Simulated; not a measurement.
**1T-HfSSe monolayer in a perpendicular field**

Wanted: the out-of-plane response of the 1T-HfSSe monolayer. A positive field points along +c.

Calculated with an electronic-structure code; plane-wave DFT, PBE-D3(BJ), built-in PAW, in the first sound run; inputs show where later runs differ.

Most raw output is cut from this account.

### Step 1. Starting point

The cell holds 3 atoms: 1 Se, 1 Hf and 1 S. Cell: a = 3.700 Å, b = 3.700 Å, c = 37.762 Å, α = 90.0°, β = 90.0°, γ = 120.0°. Vacuum lies along c.

### Step 2. Relaxation

The starting cell is a guess, so the in-plane lattice and the atoms are relaxed first, with the slab cut off from its images along the normal.

Contents of input.yaml:

```yaml
crystal:
  lattice:
    - [3.7, 0.0, 0.0]
    - [-1.85, 3.204293994, 0.0]
    - [0.0, 0.0, 37.7621215742]
  atoms:
    - { symbol: Se, position: [0.6666666667, 0.3333333333, 0.4554828829] }
    - { symbol: Hf, position: [0.0, 0.0, 0.5032135892] }
    - { symbol: S, position: [0.3333333333, 0.6666666667, 0.5445171171] }
  periodic: [true, true, false]
kpoints:
  mp_grid: { grid: [12, 12, 1] }
hamiltonian:
  xc: pbe
  dispersion: d3bj
scf:
  occupations: { method: fermi_dirac, width: 0.05 }
  convergence: { dr2_threshold: 1.0e-09 }
relax:
  f_tol: 0.004
  max_steps: 90
  cell: {}
output:
  write_potential: true
  write_density: true
  volumetric_format: npy
```

Launch:

```
> dft run input.yaml --threads 4 --pin off --max-ram 6144MiB --backend cpu --events-out ev --progress --plain --runs-dir out
```

Elapsed: 40 s, on 4 threads of Intel Xeon Platinum 8175M at 2.50GHz (Skylake/Cascade Lake), shared host; peak memory 0.92 GiB; 2.6 min of CPU time.

Step by step:

| step | energy less that of the first step (eV) | largest force component (eV/Å) | volume (Å³) |
| --- | --- | --- | --- |
| 1 | 0.0000 | 1.7984 | 447.70 |
| 2 | -0.3134 | 0.3291 | 444.47 |
| 3 | -0.3207 | 0.0269 | 443.20 |
| 4 | -0.3210 | 0.0058 | 442.03 |
| 5 | -0.3210 | 0.0021 | 441.56 |
| 6* | -0.3209 | 0.0021 | 441.56 |

Relaxation steps marked * repeat the geometry before them on a plane-wave basis chosen anew for their cell, so energy and pressure can jump there.

Forces are held to the 6 operations that the run works with; a distortion that breaks them can't arise in this run.

| cell as run | before | after | change |
| --- | --- | --- | --- |
| a (Å) | 3.700 | 3.675 | -0.7 % |
| b (Å) | 3.700 | 3.675 | -0.7 % |

The atoms that moved most (Å, along periodic axes as changes of fractional coordinates times the final cell, across vacuum about the mean position):

| atom | dx | dy | dz | length |
| --- | --- | --- | --- | --- |
| Se1 | 0.000 | 0.000 | 0.164 | 0.164 |
| S3 | 0.000 | 0.000 | -0.161 | 0.161 |

The relaxed structure:

```cif
data_structure
_symmetry_space_group_name_H-M 'P 1'
_symmetry_Int_Tables_number 1
_cell_length_a 3.6745
_cell_length_b 3.6745
_cell_length_c 37.7621
_cell_angle_alpha 90.000
_cell_angle_beta 90.000
_cell_angle_gamma 120.000
_cell_volume 441.56
loop_
_atom_site_label
_atom_site_type_symbol
_atom_site_fract_x
_atom_site_fract_y
_atom_site_fract_z
_atom_site_occupancy
Se1 Se 0.66667 0.33333 0.45983 1
Hf2 Hf 0.00000 0.00000 0.50314 1
S3 S 0.33333 0.66667 0.54025 1
```

The lattice constant a goes from 3.700 to 3.675 Å.

### Step 3. Atoms held, field 0

A sawtooth potential applies the field, turning back in the middle of the vacuum. With the dipole correction the typed value is the field outside the slab. The induced dipole is small, so the SCF threshold is tight.

The cell differs from the one that the last finished run ended in (c 37.762 → 21.037 Å).

Contents of input.yaml:

```yaml
crystal:
  lattice:
    - [3.6745319961, 0.0, 0.0]
    - [-1.837265998, 3.1822380556, 0.0]
    - [0.0, 0.0, 21.0368848349]
  atoms:
    - { symbol: Se, position: [0.6666666667, 0.3333333333, 0.4278199967] }
    - { symbol: Hf, position: [0.0, 0.0, 0.5055679136] }
    - { symbol: S, position: [0.3333333333, 0.6666666667, 0.5721800033] }
kpoints:
  mp_grid: { grid: [18, 18, 1] }
  band_path:
    path: [[0, 0, 0], [0.5, 0, 0], [0.33333333, 0.33333333, 0], [0, 0, 0]]
    npoints: 16
hamiltonian:
  xc: pbe
  dispersion: d3bj
scf:
  occupations: { method: fermi_dirac, width: 0.02585 }
  convergence: { dr2_threshold: 1.0e-10 }
efield:
  axis: 3
  dipole_correction: true
  ramp_position: 0.97
  ramp_width: 0.06
  amplitude: 0
output:
  dos: { projected: true, e_range: [-6, 5] }
  bader: true
  write_potential: true
  write_density: true
  volumetric_format: npy
  elf: true
```

The job ended after 23 s (4 threads; peak memory 0.77 GiB).

This step gave:

```yaml
dipole_along_the_normal: 7.56e-4 e·Å
gap_along_the_path: 0.7274 eV
smallest_direct_gap_along_the_path: 1.600 eV
ionisation_energy_upper_face: 5.708 eV
electron_affinity_upper_face: 4.981 eV
gap_the_smaller_of_path_and_mesh: 0.7274 eV
```

Running mean over a fixed 2.8 Å (it still follows the layers) of the planar mean; the ramp of the sawtooth is left out. The electron's electrostatic potential energy less the Fermi level by z:

| z (Å) | electron's electrostatic potential energy less the Fermi level (eV) |
| --- | --- |
| 3.0 | 5.37 |
| 3.5 | 5.37 |
| 4.0 | 5.37 |
| 4.5 | 5.37 |
| 5.0 | 5.37 |
| 5.5 | 5.36 |
| 6.0 | 5.33 |
| 6.5 | 5.19 |
| 7.0 | 4.54 |
| 7.5 | 3.23 |
| 8.0 | 1.66 |
| 8.5 | -0.168 |
| 9.0 | -2.50 |
| 9.5 | -5.03 |
| 10.0 | -6.53 |
| 10.5 | -7.31 |
| 11.0 | -7.53 |
| 11.5 | -6.56 |
| 12.0 | -4.14 |
| 12.5 | -1.44 |
| 13.0 | 0.885 |
| 13.5 | 3.00 |
| 14.0 | 4.62 |
| 14.5 | 5.21 |
| 15.0 | 5.33 |
| 15.5 | 5.35 |
| 16.0 | 5.36 |
| 16.5 | 5.36 |
| 17.0 | 5.36 |
| 17.5 | 5.36 |
| 18.0 | 5.36 |

The density of states has structure finer than the step of the table below, so its rows give means over 0.25 eV, whole bins alone (the curve runs from -6 to 2.35 eV). Peaks (eV: height): -3.900: 10.1, -3.110: 11.4, -3.050: 11.0, -2.660: 4.48, -2.000: 5.02, -1.510: 4.02, -1.230: 5.04.

Table of density of states by energy, zero at the Fermi level of the run, which the smearing sets inside the gap; means over each step:

| energy (eV) | density of states (states/eV a cell) |
| --- | --- |
| -5.75 | 0 |
| -5.50 | 0.273 |
| -5.25 | 1.09 |
| -5.00 | 1.32 |
| -4.75 | 2.44 |
| -4.50 | 2.24 |
| -4.25 | 0.897 |
| -4.00 | 5.95 |
| -3.75 | 1.62 |
| -3.50 | 1.17 |
| -3.25 | 5.87 |
| -3.00 | 5.65 |
| -2.75 | 2.77 |
| -2.50 | 1.42 |
| -2.25 | 1.80 |
| -2.00 | 3.37 |
| -1.75 | 2.76 |
| -1.50 | 3.20 |
| -1.25 | 2.56 |
| -1.00 | 0.694 |
| -0.75 | 0.404 |
| -0.50 | 0.283 |
| -0.25 | 0.00560 |
| 0.00 | 0 |
| 0.25 | 0.00500 |
| 0.50 | 0.963 |
| 0.75 | 1.20 |
| 1.00 | 1.42 |
| 1.25 | 2.37 |
| 1.50 | 1.54 |
| 1.75 | 1.35 |
| 2.00 | 1.49 |

Projected DOS per atom over height of the atomic layer and energy from the Fermi level. Layers: Se Hf S from below.

Values in states/eV, 22 rows by 3 columns, each cell a mean:
```
0.24 1.10 0.19
0.16 1.07 0.13
0.20 1.60 0.16
0.16 1.14 0.17
0.11 0.86 0.15
0.01 0.11 0.02
0.00 0.00 0.00
0.14 0.03 0.07
0.29 0.09 0.12
1.31 0.22 0.71
1.84 0.36 0.90
1.82 0.37 0.82
0.85 0.29 0.34
1.18 0.62 1.06
1.36 1.93 3.00
0.29 0.39 0.66
1.50 1.01 2.06
0.39 0.43 0.67
0.51 0.71 1.02
0.28 0.45 0.54
0.12 0.21 0.21
0.00 0.00 0.00
```
Columns: height of the atomic layer (Å) from 9 to 12.0 (not evenly spaced); rows upwards: energy from the Fermi level (eV) from -5.96 to 2.32.

The electronic bands at the labelled points (eV, zero at the Fermi level of the run, which the smearing sets inside the gap):

| point | band 21 | band 22 | band 23 | band 24 | band 25 | band 26 | band 27 | band 28 |
| --- | --- | --- | --- | --- | --- | --- | --- | --- |
| Γ | -3.22 | -1.64 | -0.35 | -0.35 | 1.25 | 1.25 | 1.82 | 4.19 |
| halfway | -3.05 | -2.98 | -1.29 | -1.29 | 0.80 | 2.50 | 2.70 | 4.11 |
| M | -3.11 | -3.05 | -2.02 | -1.48 | 0.38 | 3.21 | 3.31 | 5.07 |
| halfway | -3.26 | -2.87 | -2.49 | -2.08 | 1.25 | 2.93 | 3.10 | 4.63 |
| K | -3.94 | -2.68 | -2.56 | -2.47 | 2.01 | 2.55 | 2.80 | 4.87 |
| halfway | -3.35 | -2.87 | -1.98 | -1.31 | 1.46 | 1.88 | 3.17 | 4.10 |
| Γ | -3.22 | -1.64 | -0.35 | -0.35 | 1.25 | 1.25 | 1.82 | 4.19 |

Electrostatic potential energy in the ca plane at fractional y = 0.000, with atoms of Hf within 0.2 Å of it. With pseudopotentials it is smooth inside the atoms' cores, unlike the true potential.

Ten even steps from '0' (-33 eV) to '9' (5 eV), each cell a mean:
```
99999999999999998610000479999999999999999999
99999999999999998741003689999999999999999999
99999999999999998875456789999999999999999999
99999999999999988888778888999999999999999999
99999999999999877888888888999999999999999999
99999999999999887888888888999999999999999999
99999999999999988887667889999999999999999999
99999999999999998863125789999999999999999999
99999999999999998730001589999999999999999999
99999999999999998610000479999999999999999999
```
Columns run along c (16.0 Å, from fractional 0.16 to 0.92 of the cell; values clipped at the 3rd and 97th percentile), rows up along a (3.7 Å). Atoms in or near the plane, at fractional coordinates: Hf at (0.51, 0.00).

ELF in the ca plane at fractional y = 0.000, with atoms of Hf within 0.2 Å of it. It is the smooth field of the valence electrons, not physical close to the nuclei.

Values, 6 rows by 16 columns, each cell a mean:
```
0.00 0.00 0.00 0.00 0.02 0.14 0.28 0.79 0.29 0.09 0.01 0.00 0.00 0.00 0.00 0.00
0.00 0.00 0.00 0.01 0.18 0.53 0.40 0.26 0.38 0.46 0.11 0.01 0.00 0.00 0.00 0.00
0.00 0.00 0.00 0.05 0.42 0.72 0.64 0.26 0.69 0.71 0.27 0.02 0.00 0.00 0.00 0.00
0.00 0.00 0.00 0.04 0.37 0.70 0.60 0.20 0.63 0.67 0.23 0.01 0.00 0.00 0.00 0.00
0.00 0.00 0.00 0.01 0.11 0.39 0.32 0.45 0.29 0.32 0.06 0.00 0.00 0.00 0.00 0.00
0.00 0.00 0.00 0.00 0.01 0.09 0.29 0.82 0.33 0.05 0.01 0.00 0.00 0.00 0.00 0.00
```
Columns run along c (16.0 Å, from fractional 0.16 to 0.92 of the cell), rows up along a (3.7 Å). Atoms in or near the plane, at fractional coordinates: Hf at (0.51, 0.00).

Valence density in the ca plane at fractional y = 0.000, with atoms of Hf within 0.2 Å of it. It is the smooth field of the valence electrons, not physical close to the nuclei.

Ten steps, logarithmic in the rise over the least value, from '0' (0 e/Å³) to '9' (29 e/Å³), each cell a mean:
```
00000000000000000000014798620000000000000000
00000000000000000000012566410000000000000000
00000000000000000001111222111000000000000000
00000000000000000011111111111100000000000000
00000000000000000011111101111110000000000000
00000000000000000011111101111110000000000000
00000000000000000001111111111100000000000000
00000000000000000000111344211000000000000000
00000000000000000000013687520000000000000000
00000000000000000000014899720000000000000000
```
Columns run along c (16.0 Å, from fractional 0.09 to 0.85 of the cell), rows up along a (3.7 Å). Atoms in or near the plane, at fractional coordinates: Hf at (0.51, 0.00).

The gap is 0.73 eV, with the valence edge 5.71 eV and the conduction edge 4.98 eV under the upper vacuum level. Spin-orbit coupling, left out in this run, matters for the bands of elements this heavy.

### Step 4. Single point, field 0.03 V/Å

Edit input.yaml of step 3 so:

```diff
@@ -25,6 +25,4 @@
   ramp_width: 0.06
-  amplitude: 0
+  amplitude: 0.03
 output:
-  dos: { projected: true, e_range: [-6, 5] }
-  bader: true
   write_potential: true
@@ -32,2 +30 @@
   volumetric_format: npy
-  elf: true
```

Wall time 11 s (4 threads); peak memory 0.74 GiB.

The dipole is 0.0104 e·Å, and the gap 0.729 eV.

### Step 5. Single point, field -0.03 V/Å

Edit input.yaml of step 4 so:

```diff
@@ -25,3 +25,3 @@
   ramp_width: 0.06
-  amplitude: 0.03
+  amplitude: -0.03
 output:
```

Wall time 11 s (4 threads); peak memory 0.74 GiB; 42 s of CPU time.

The dipole is -0.00887 e·Å, and the gap 0.726 eV.

### Step 6. Single point, field 0.15 V/Å

Edit input.yaml of step 5 so:

```diff
@@ -25,3 +25,3 @@
   ramp_width: 0.06
-  amplitude: -0.03
+  amplitude: 0.15
 output:
```

It took 12 s on 4 threads; peak memory 0.71 GiB.

The dipole is 0.0489 e·Å, and the gap 0.735 eV.

### Step 7. Atoms held, field 0.25 V/Å

Edit input.yaml of step 6 so:

```diff
@@ -25,3 +25,3 @@
   ramp_width: 0.06
-  amplitude: 0.15
+  amplitude: 0.25
 output:
```

Elapsed: 12 s, on 4 threads; peak memory 0.74 GiB; 46 s of CPU time.

The dipole is 0.0810 e·Å, and the gap 0.740 eV.

### Step 8. Single point, field -0.25 V/Å

Edit input.yaml of step 7 so:

```diff
@@ -25,4 +25,6 @@
   ramp_width: 0.06
-  amplitude: 0.25
+  amplitude: -0.25
 output:
+  dos: { projected: true, e_range: [-6, 5] }
+  bader: true
   write_potential: true
@@ -30 +32,2 @@
   volumetric_format: npy
+  elf: true
```

The job ended after 24 s (4 threads; peak memory 0.75 GiB; 93 s of CPU time).

The dipole is -0.0795 e·Å, and the gap 0.715 eV.

### Step 9. Response, atoms held

This step: plane-wave DFT, PBE-D3(BJ), built-in PAW; response to a field along the normal, atoms held.

The dipoles give the slope, and the difference of two potentials shows where the field is screened.

This step gave:

| Quantity | Value |
| --- | --- |
| equivalent conductor thickness p/(ε₀AE) | 4.967 Å |
| distance between the outer atoms | 3.037 Å |

The dipole of the cell by applied field:

| applied field (V/Å) | dipole of the cell (e·Å) |
| --- | --- |
| -0.250 | -0.0795 |
| -0.030 | -0.00887 |
| 0.000 | 7.6e-4 |
| 0.030 | 0.0104 |
| 0.150 | 0.0489 |
| 0.250 | 0.0810 |

Local field over the applied field, running mean. From the potentials at -0.03 and 0.03 V/Å; running mean over 2.5 Å. Table of local field over applied field by z:

| z (Å) | local field over applied field |
| --- | --- |
| 4.5 | 0.999 |
| 5.0 | 0.996 |
| 5.5 | 0.989 |
| 6.0 | 0.969 |
| 6.5 | 0.917 |
| 7.0 | 0.810 |
| 7.5 | 0.650 |
| 8.0 | 0.472 |
| 8.5 | 0.297 |
| 9.0 | 0.157 |
| 9.5 | 0.0822 |
| 10.0 | 0.0600 |
| 10.5 | 0.0563 |
| 11.0 | 0.0707 |
| 11.5 | 0.107 |
| 12.0 | 0.191 |
| 12.5 | 0.332 |
| 13.0 | 0.504 |
| 13.5 | 0.680 |
| 14.0 | 0.834 |
| 14.5 | 0.931 |
| 15.0 | 0.976 |
| 15.5 | 0.992 |
| 16.0 | 0.998 |
| 16.5 | 0.999 |

Electrons, planar mean, per unit field. Table of induced electron density by z:

| z (Å) | induced electron density (e/Å³ per V/Å) |
| --- | --- |
| 4.5 | 4.4e-6 |
| 5.0 | 1.5e-5 |
| 5.5 | 4.7e-5 |
| 6.0 | 1.4e-4 |
| 6.5 | 4.1e-4 |
| 7.0 | 0.00108 |
| 7.5 | 0.00246 |
| 8.0 | 0.00367 |
| 8.5 | 0.00207 |
| 9.0 | 6.5e-4 |
| 9.5 | 5.0e-4 |
| 10.0 | -8.0e-4 |
| 10.5 | -2.1e-4 |
| 11.0 | 4.6e-4 |
| 11.5 | -1.5e-4 |
| 12.0 | -5.9e-4 |
| 12.5 | -0.00244 |
| 13.0 | -0.00371 |
| 13.5 | -0.00223 |
| 14.0 | -9.1e-4 |
| 14.5 | -3.2e-4 |
| 15.0 | -1.1e-4 |
| 15.5 | -3.2e-5 |
| 16.0 | -9.7e-6 |
| 16.5 | -2.8e-6 |

(Continued in part 2 of 2.)

[Logs are printed without paths, hosts, clocks, repeated set-up lines and the standing remarks that a program may print on its own settings, such as how far it seeks lower states.]

[Hosts, paths, dates, database ids (printed as entryN), source tags and the programs' standing remarks are cut or masked in the printed files.]

[Maps of the electrostatic potential energy from the program leave out the sawtooth potential of an applied field or a dipole correction, so their vacuum need not be flat; planar profiles and work functions include it.]
